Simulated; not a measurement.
Entries from a set of simulations; values are calculated unless marked as measured.

```cif
data_na3v
_symmetry_space_group_name_H-M 'Fm-3m'
_symmetry_Int_Tables_number 225
_cell_length_a 7.6995
_cell_length_b 7.6995
_cell_length_c 7.6995
_cell_angle_alpha 90.000
_cell_angle_beta 90.000
_cell_angle_gamma 90.000
_cell_volume 456.44
loop_
_atom_site_label
_atom_site_type_symbol
_atom_site_symmetry_multiplicity
_atom_site_Wyckoff_symbol
_atom_site_fract_x
_atom_site_fract_y
_atom_site_fract_z
_atom_site_occupancy
V1 V 4 a 0.00000 0.00000 0.00000 1
Na1 Na 8 c 0.25000 0.25000 0.75000 1
Na2 Na 4 b 0.50000 0.00000 0.00000 1
_calc_subject 'A hypothetical structure for Na3V'
_calc_method 'DFT, PBEsol, plane-wave PAW, files of the set soft_1, scalar-relativistic, ferromagnetic start, cell and ions relaxed at zero pressure; PAW set soft_1 (and 1 further level or step)'
_calc_program 'unnamed code'
_calc_settings_of_one_run 'cutoff 420 eV, 6×6×6 k-mesh, Fermi-Dirac occupations, smearing width 0.05 eV, collinear spin, PAW set soft 1, starting moments 2 0 0 0 μB'
_calc_cost '2 runs, 7.7 s in all on 4 threads of Intel Xeon 6975P-C (Granite Rapids), shared host (the runs of this entry)'
_calc_notes 'The run is spin-polarised, with a total moment of 4.64 μB a cell (absolute 4.64). Bands cross the Fermi level, so it is a metal or semimetal at this level.'
_calc_space_group_relaxed 'Fm-3m'
_calc_conventional_cell 'a = 7.699, b = 7.699, c = 7.699 Å; α = 90.0°, β = 90.0°, γ = 90.0°'
_calc_volume_per_atom '28.53 Å³ (guess 27.11)'
_calc_total_moment '4.64 μB in the cell of 4 atoms'
```

[Logs are printed without paths, hosts, clocks, repeated set-up lines and the standing remarks that a program may print on its own settings, such as how far it seeks lower states.]

[Hosts, paths, dates, database ids (printed as entryN), source tags and the programs' standing remarks are cut or masked in the printed files.]
